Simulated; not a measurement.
# P (Cmce, 4 atoms in the cell) under biaxial strain in the (001) plane, that of a and b

Aim: how do the optical modes of P (Cmce, 4 atoms in the cell) shift and split under this strain?

Method: DFT PBE+D3(BJ), scalar-relativistic, plane waves, PAW; PAW set soft_1.

Most raw output is cut from this account.

## 1. Starting point

It takes space group Cmce (No. 64, orthorhombic). Conventional cell: a = 3.316 Å, b = 10.484 Å, c = 4.379 Å, α = 90.00°, β = 90.00°, γ = 90.00°. P has 3 P at 2.22 to 2.24 Å nearest.

## 2. Bringing the structure to rest

Harmonic phonons are second derivatives at a point where the forces vanish, and they are wanted at zero stress, so atoms and cell are relaxed first.

input.yaml

```yaml
crystal:
  lattice:
    - [1.6582, -5.242, 0.0]
    - [1.6582, 5.242, 0.0]
    - [0.0, 0.0, 4.3793]
  atoms:
    - { symbol: P, position: [0.89838, 0.10162, 0.08068] }
    - { symbol: P, position: [0.60162, 0.39838, 0.58068] }
    - { symbol: P, position: [0.10162, 0.89838, 0.91932] }
    - { symbol: P, position: [0.39838, 0.60162, 0.41932] }
kpoints:
  mp_grid: { grid: [12, 12, 8] }
hamiltonian:
  xc: pbe
  dispersion: d3bj
  pseudopotentials: { kind: paw, paw: { folder: soft_1 } }
scf:
  occupations: { method: gaussian, width: 0.01 }
output:
  forces: true
  stress: true
  eigenvalues: true
  write_density: true
  write_potential: true
  elf: true
  volumetric_format: npy
relax:
  adjacent_minimum: "off"
  f_tol: 0.005
  max_steps: 80
  cell: { stress_tol: 0.05 }
```

Run with:

```
> dft run input.yaml --threads 8 --pin off --max-ram 16384MiB --backend cpu --events-out ev --progress --plain --runs-dir out
```

Wall time 18 s (8 threads of Arm Neoverse V1, shared host); peak memory 0.57 GiB.

Step by step:

```csv
step,energy less that of the first step (eV),largest force component (eV/Å),pressure (GPa),volume (Å³)
1,0.0000,0.1147,-1.11,76.13
2,-0.0241,0.0664,0.64,70.48
3,-0.0337,0.0363,0.17,71.18
4,-0.0356,0.0467,0.12,70.84
5,-0.0357,0.0550,-0.31,70.64
6,-0.0362,0.0076,0.03,70.43
7,-0.0362,0.0010,0.01,70.44
8*,-0.0361,0.0010,0.01,70.44
```

Relaxation steps marked * repeat the geometry before them on a plane-wave basis chosen anew for their cell, so energy and pressure can jump there.

Forces are held to the 8 operations that the run works with; a distortion that breaks them can't arise in this run.

```csv
"conventional cell, symmetrised",before,after,change
a (Å),3.316,3.322,+0.2 %
b (Å),10.484,10.196,-2.7 %
c (Å),4.379,4.159,-5.0 %
volume (Å³/atom),19.03,17.61,-7.5 %
```

The atoms that moved most (Å, as changes of fractional coordinates times the final cell):

```csv
atom,dx,dy,dz,length
P4,0.000,0.049,0.038,0.062
P2,0.000,-0.049,-0.038,0.062
P1,0.000,0.049,-0.038,0.062
P3,0.000,-0.049,0.038,0.062
```

This step gave:

```yaml
pressure: 0.009182 GPa
volume_per_atom: 17.61 Å³
gap_on_the_k_mesh: 0 eV
```

ELF in the bc plane of the conventional cell at fractional x = 0.000, with atoms of P within 0.2 Å of it. It is the smooth field of the valence electrons, not physical close to the nuclei.

Ten even steps from '0' (0.02) to '9' (0.95), each cell a mean:
```
88779972001221000000016961038
66899841023443100000014751136
32455310245555322444101455554
10000002673125667899620134542
00000003883016888789951012221
00110003897348985138961000000
12332101699988773006851000000
24554310268765454335520012111
55435641012211135554201477654
75103773000000013331004899887
97205983000000001110016996379
```
Columns run along b (10.2 Å), rows up along c (4.2 Å), edges of the conventional cell, whose origin can differ from the input's. Atoms in or near the plane, at fractional coordinates: P at (0.11, 0.07), P at (0.39, 0.57), P at (0.89, 0.93), P at (0.61, 0.43).

Valence density in the bc plane of the conventional cell at fractional x = 0.000, with atoms of P within 0.2 Å of it. It is the smooth field of the valence electrons, not physical close to the nuclei.

Ten even steps from '_' (0.05 e/Å³) to '@' (0.78 e/Å³), each cell a mean:
```
%%%%%%%%@@**::______......__________________..++%%--..##@@
====++++++::..____..::----::..______________..==##++==##**
..........______..--++##**==::........________::++####**--
________________::****==++##++====++++--..______::--==--..
________________--##++..--@@%%##%%%%@@##==..______......__
________________--##%%++##@@@@@@%%--++@@++..______________
__..::::..______..==##%%##****%%**..--##++..______________
..--++++==::______..::----::--++##******--________________
--**####**==..______________..::==**++--..______::----::::
**%%==::++**--________________..::::::..______::++####**++
@@@@==::##%%--____________________..________..++@@##**@@@@
```
Columns run along b (10.2 Å), rows up along c (4.2 Å), edges of the conventional cell, whose origin can differ from the input's. Atoms in or near the plane, at fractional coordinates: P at (0.11, 0.07), P at (0.39, 0.57), P at (0.89, 0.93), P at (0.61, 0.43).

Electrostatic potential energy in the bc plane of the conventional cell at fractional x = 0.000, with atoms of P within 0.2 Å of it. With pseudopotentials it is smooth inside the atoms' cores, unlike the true potential.

Ten even steps from '0' (-42 eV) to '9' (12 eV), each cell a mean:
```
86214799999999999999999720005
88778999998889999999999730016
99999999986457999999999874468
99999999851004888788999998889
99999999840002774236899999999
99999999961004751002799999999
99999999986457850002799999999
98778999999889973115899999999
86213799999999997678999999899
73000589999999999999999975568
73000589999999999999999840026
```
Columns run along b (10.2 Å; values clipped at the 3rd and 97th percentile), rows up along c (4.2 Å), edges of the conventional cell, whose origin can differ from the input's. Atoms in or near the plane, at fractional coordinates: P at (0.11, 0.07), P at (0.39, 0.57), P at (0.89, 0.93), P at (0.61, 0.43).

In this step the volume went from 19.03 to 17.61 Å³/atom.

## 3. Bringing the structure to rest

The relaxation is repeated from its end, on the mesh and smearing that suit the cell and gap now reached.

input.yaml, the sections that differ from step 2:

```yaml
crystal:
  lattice:
    - [1.6611301656, -5.097898056, 0.0]
    - [1.6611301656, 5.097898056, 0.0]
    - [0.0, 0.0, 4.1591560169]
  atoms:
    - { symbol: P, position: [0.8935567335, 0.1064432665, 0.0716418436] }
    - { symbol: P, position: [0.6064432665, 0.3935567335, 0.5716418436] }
    - { symbol: P, position: [0.1064432665, 0.8935567335, 0.9283581564] }
    - { symbol: P, position: [0.3935567335, 0.6064432665, 0.4283581564] }
kpoints:
  mp_grid: { grid: [14, 14, 10] }
scf:
  occupations: { method: gaussian, width: 0.1 }
output:
  forces: true
  stress: true
  eigenvalues: true
# hamiltonian, relax: as in step 2
```

Elapsed: 11 s, on 8 threads; peak memory 0.65 GiB.

Little changed from the start: no atom moved by 0.005 Å and no cell edge by 0.1 %.

Numbers from this step:

```
pressure        : -0.002348 GPa
volume per atom : 17.63 Å³
```

In this step the volume went from 17.61 to 17.63 Å³/atom.

## 4. Tight relaxation

Phonons need small forces and stress, so the relaxation is finished with tight tolerances on 16×16×12 k points.

input.yaml

```yaml
crystal:
  lattice:
    - [1.6617393761, -5.0964912536, 0.0]
    - [1.6617393761, 5.0964912536, 0.0]
    - [0.0, 0.0, 4.1631923497]
  atoms:
    - { symbol: P, position: [0.8935851554, 0.1064148446, 0.071814184] }
    - { symbol: P, position: [0.6064148446, 0.3935851554, 0.571814184] }
    - { symbol: P, position: [0.1064148446, 0.8935851554, 0.928185816] }
    - { symbol: P, position: [0.3935851554, 0.6064148446, 0.428185816] }
kpoints:
  mp_grid: { grid: [16, 16, 12] }
hamiltonian:
  xc: pbe
  dispersion: d3bj
  pseudopotentials: { kind: paw, paw: { folder: soft_1 } }
scf:
  occupations: { method: methfessel_paxton, width: 0.2 }
output:
  forces: true
  stress: true
  eigenvalues: true
relax:
  adjacent_minimum: "off"
  f_tol: 0.001
  max_steps: 60
  cell: { stress_tol: 0.01 }
```

It took 24 s on 8 threads; peak memory 0.78 GiB.

Little changed from the start: no atom moved by 0.005 Å and no cell edge by 0.1 %.

Numbers from this step:

* pressure: 8.97e-4 GPa
* volume per atom: 17.64 Å³

The largest force component left is 0.098 meV/Å and the pressure is 0.001 GPa, within the tolerances set. The cell now holds 17.64 Å³/atom.

## 5. Zone-centre response at rest

The force constants come from the linear response of the density to a displacement.

The modes at rest are the reference of the series.

input.yaml, the sections that differ from step 4:

```yaml
crystal:
  lattice:
    - [1.6611789408, -5.0982899014, 0.0]
    - [1.6611789408, 5.0982899014, 0.0]
    - [0.0, 0.0, 4.1666815541]
  atoms:
    - { symbol: P, position: [0.8936359544, 0.1063640456, 0.0719509601] }
    - { symbol: P, position: [0.6063640456, 0.3936359544, 0.5719509601] }
    - { symbol: P, position: [0.1063640456, 0.8936359544, 0.9280490399] }
    - { symbol: P, position: [0.3936359544, 0.6063640456, 0.4280490399] }
output:
  eigenvalues: true
phonons:
  method: dfpt
# kpoints, hamiltonian, scf: as in step 4
# relax: removed
```

The job ended after 46 s (8 threads; peak memory 2.7 GiB).

Numbers from this step:

```
sum-rule residual before enforcement                    : 8.57e-6 eV/Å²
point group                                             : mmm
highest optical mode at the zone centre (no LO-TO term) : 462.0 cm⁻¹
lowest optical zone-centre mode                         : 89.12 cm⁻¹
```

Patterns of degenerate modes are one choice out of their space. Modes at Γ:

```csv
mode,frequency (cm⁻¹),symmetry
1,0.0,acoustic
2,0.0,acoustic
3,0.0,acoustic
4,89.1,B1u
5,181.0,B1g
6,217.1,B3g
7,365.0,Ag
8,402.4,B3g
9,415.7,Au
10,421.5,B2g
11,447.7,Ag
12,462.0,B2u
```

Displacements in mode 4 (89.1 cm⁻¹), the largest set to 1:
```
P1   0.00  1.00  0.00
P2   0.00 -1.00  0.00
P3   0.00  1.00  0.00
P4   0.00 -1.00  0.00
```

Displacements in mode 9 (415.7 cm⁻¹), the largest set to 1:
```
P1  -1.00  0.00  0.00
P2   1.00  0.00  0.00
P3  -1.00  0.00  0.00
P4   1.00  0.00  0.00
```

Before it was imposed, the acoustic sum rule was missed by 8.6e-6 eV/Å². Small misses are needed for a sound result but don't prove that mesh and cutoff are converged. The lowest optical mode is real, 89.1 cm⁻¹.

## 6. Relaxation of a member: biaxial strain of +4 % in the (001) plane, that of a and b

The cell takes a biaxial strain of +4 % in the (001) plane, that of a and b. The strained lengths are held, while the rest of the cell and the atoms relax.

input.yaml, the sections that differ from step 5:

```yaml
crystal:
  lattice:
    - [1.7276260985, -5.3022214974, 0.0]
    - [1.7276260985, 5.3022214974, 0.0]
    - [0.0, 0.0, 4.034916324]
  atoms:
    - { symbol: P, position: [0.8960824977, 0.1039175023, 0.0682365158] }
    - { symbol: P, position: [0.6039175023, 0.3960824977, 0.5682365158] }
    - { symbol: P, position: [0.1039175023, 0.8960824977, 0.9317634842] }
    - { symbol: P, position: [0.3960824977, 0.6039175023, 0.4317634842] }
  conventional_axes: [[1, 1, 0], [-1, 1, 0], [0, 0, 1]]
output:
  forces: true
  stress: true
  eigenvalues: true
relax:
  adjacent_minimum: "off"
  f_tol: 0.001
  max_steps: 60
  cell: { stress_tol: 0.01, fix: [a, b, gamma] }
# kpoints, hamiltonian, scf: as in step 5
# phonons: removed
```

Elapsed: 23 s, on 8 threads; peak memory 0.8 GiB.

Step by step:

```csv
step,energy less that of the first step (eV),largest force component (eV/Å),pressure (GPa),volume (Å³)
1,0.0000,0.1707,-3.54,73.92
2,-0.0043,0.0703,-2.90,73.44
3,-0.0051,0.0051,-2.51,73.10
4,-0.0051,0.0009,-2.53,73.09
5*,-0.0051,0.0009,-2.53,73.09
```

Relaxation steps marked * repeat the geometry before them on a plane-wave basis chosen anew for their cell, so energy and pressure can jump there.

Forces are held to the 8 operations that the run works with; a distortion that breaks them can't arise in this run.

```csv
"conventional cell, symmetrised",before,after,change
a (Å),3.455,3.455,-0.0 %
b (Å),10.604,10.604,-0.0 %
c (Å),4.035,3.990,-1.1 %
volume (Å³/atom),18.48,18.27,-1.1 %
```

The atoms that moved most (Å, as changes of fractional coordinates times the final cell):

```csv
atom,dx,dy,dz,length
P1,0.000,-0.008,-0.006,0.010
P3,0.000,0.008,0.006,0.010
P4,0.000,-0.008,0.006,0.010
P2,0.000,0.008,-0.006,0.010
```

Final coordinates:

```xyz
4
Lattice="1.7276 -5.3022 0.0000 1.7276 5.3022 0.0000 0.0000 0.0000 3.9896" Properties=species:S:1:pos:R:3 pbc="T T T"
P     1.7276   -4.2087    0.2663
P     1.7276   -1.0935    2.2611
P     1.7276    4.2087    3.7233
P     1.7276    1.0935    1.7285
```

Numbers from this step:

| Property | Result |
| --- | --- |
| pressure | -2.527 GPa |
| volume per atom | 18.27 Å³ |

The largest force component left is 0.86 meV/Å.

## 7. Zone-centre modes of the member: biaxial strain of +4 % in the (001) plane, that of a and b

The zone-centre modes follow for biaxial strain of +4 % in the (001) plane, that of a and b.

input.yaml, the sections that differ from step 6:

```yaml
crystal:
  lattice:
    - [1.7276260985, -5.3022214974, 0.0]
    - [1.7276260985, 5.3022214974, 0.0]
    - [0.0, 0.0, 3.9896424854]
  atoms:
    - { symbol: P, position: [0.8968815358, 0.1031184642, 0.0667548617] }
    - { symbol: P, position: [0.6031184642, 0.3968815358, 0.5667548617] }
    - { symbol: P, position: [0.1031184642, 0.8968815358, 0.9332451383] }
    - { symbol: P, position: [0.3968815358, 0.6031184642, 0.4332451383] }
output:
  eigenvalues: true
phonons:
  method: dfpt
# kpoints, hamiltonian, scf: as in step 6
# relax: removed
```

The job ended after 48 s (8 threads; peak memory 2.6 GiB).

Numbers from this step:

- sum-rule residual before enforcement: 1.40e-5 eV/Å²
- highest optical mode at the zone centre (no LO-TO term): 434.7 cm⁻¹
- lowest optical zone-centre mode: -26.07 cm⁻¹

Patterns of degenerate modes are one choice out of their space. Modes at Γ (negative means imaginary):

```csv
mode,frequency (cm⁻¹),symmetry
1,-26.1,B1u
2,0.0,acoustic
3,0.0,acoustic
4,0.0,acoustic
5,182.8,B1g
6,206.3,B3g
7,360.2,Ag
8,376.2,B2g
9,381.1,Au
10,390.8,B3g
11,418.9,Ag
12,434.7,B2u
```

Displacements in mode 1 (-26.1 cm⁻¹), the largest set to 1:
```
P1   0.00 -1.00  0.00
P2   0.00  1.00  0.00
P3   0.00 -1.00  0.00
P4   0.00  1.00  0.00
```

Displacements in mode 12 (434.7 cm⁻¹), the largest set to 1:
```
P1   0.00  0.00  1.00
P2   0.00  0.00 -1.00
P3   0.00  0.00  1.00
P4   0.00  0.00 -1.00
```

The lowest optical mode is imaginary, 26.1i cm⁻¹, so the energy falls along it, and the highest lies at 434.7 cm⁻¹.

Between step 5 and this run (strain 4 %) the value for the highest optical mode at the zone centre (no LO-TO term) moves from 462 cm⁻¹ to 435 cm⁻¹ (-6 %).

## 8. A member of the series: biaxial strain of -4 % in the (001) plane, that of a and b

The cell takes a biaxial strain of -4 % in the (001) plane, that of a and b. The strained lengths are held, while the rest of the cell and the atoms relax.

input.yaml, the sections that differ from step 7:

```yaml
crystal:
  lattice:
    - [1.5947317832, -4.8943583054, 0.0]
    - [1.5947317832, 4.8943583054, 0.0]
    - [0.0, 0.0, 4.2879860292]
  atoms:
    - { symbol: P, position: [0.8911506924, 0.1088493076, 0.0746031284] }
    - { symbol: P, position: [0.6088493076, 0.3911506924, 0.5746031284] }
    - { symbol: P, position: [0.1088493076, 0.8911506924, 0.9253968716] }
    - { symbol: P, position: [0.3911506924, 0.6088493076, 0.4253968716] }
  conventional_axes: [[1, 1, 0], [-1, 1, 0], [0, 0, 1]]
output:
  forces: true
  stress: true
  eigenvalues: true
relax:
  adjacent_minimum: "off"
  f_tol: 0.001
  max_steps: 60
  cell: { stress_tol: 0.01, fix: [a, b, gamma] }
# kpoints, hamiltonian, scf: as in step 7
# phonons: removed
```

Wall time 19 s (8 threads); peak memory 0.76 GiB.

(Part 1 of 2 ends here.)

[Logs are printed without paths, hosts, clocks, repeated set-up lines and the standing remarks that a program may print on its own settings, such as how far it seeks lower states.]

[Hosts, paths, dates, database ids (printed as entryN), source tags and the programs' standing remarks are cut or masked in the printed files.]
